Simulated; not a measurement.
The crystal is Ga2S3 (alpha (ferroelectric) quintuple layer).

The cell holds 5 atoms: 3 S and 2 Ga. Cell: a = 3.646 Å, b = 3.646 Å, c = 35.100 Å, α = 90.0°, β = 90.0°, γ = 120.0°. Vacuum lies along c.

```xyz
5
Lattice="3.6458 0.0000 0.0000 -1.8229 3.1574 0.0000 0.0000 0.0000 35.1000" Properties=species:S:1:pos:R:3
S     0.0000    0.0000   20.5257
Ga    0.0000    2.1049   19.4741
S     0.0000    2.1049   17.2575
Ga    1.8229    1.0525   15.7111
S     0.0000    0.0000   14.5743
```

The structure was relaxed with PBE. The runs that relaxed it are not among those shown.

Gaps computed with an electronic-structure code without a self-energy: PBE 1.65 eV, PBE+SOC 1.65 eV, r2SCAN 2.11 eV and PBE0 3.28 eV.

**Question.** Estimate the G0W0@PBE gap with 6×6×1 mesh, 480 empty bands, screening to 65 eV, PAW set soft_1 files.

About 3.02 eV: on its mesh the run moves the gap from 1.65 eV by +1.37 eV. Among the scalar-relativistic levels given, PBE0 is nearest (+0.26 eV). Bands and cutoff are finite, so the gap is not at the basis limit. The miss can reach some tenths of an eV and take either sign; the mesh is an error of its own. The mesh in the plane is coarse for a sheet; gap and any exciton binding can still move on denser ones. The many-body steps are scalar-relativistic: spin-orbit coupling is not in them.

Wall times in the study that this comes from, which may hold more runs than are used here (Ga2S3, 5 atoms), all on 4 threads of Arm Neoverse V2, shared host:

| run | level | k-mesh | cutoff | empty bands | screening cutoff | frequencies | wall time |
| --- | --- | --- | --- | --- | --- | --- | --- |
| SCF and bands | PBE | 6×6×1 | 420 eV | – | – | – | 7 s |
| G0W0 | PBE | 6×6×1 | 420 eV | 480 | 65 eV | contour deformation | 5.7 min |
| SCF and bands | PBE, spin-orbit | 9×9×1 | 420 eV | – | – | – | 62 s |
| SCF and bands | r2SCAN | 9×9×1 | 500 eV | – | – | – | 12 s |
| SCF and bands | PBE0 | 6×6×1 | 420 eV | – | – | – | 1.7 min |

[Paths, hosts, dates, memory and timing lines, banners, echoed tables and standing remarks are left out of the program output.]

[Logs are printed without paths, hosts, clocks, repeated set-up lines and the standing remarks that a program may print on its own settings, such as how far it seeks lower states.]

[Runs of the session that timed out or met a known fault of the program may be left out.]

[Cells called generated may have been cut or substituted from an entry of the Crystallography Open Database or the Materials Project.]

[Hosts, paths, dates, database ids (printed as entryN), source tags and the programs' standing remarks are cut or masked in the printed files.]
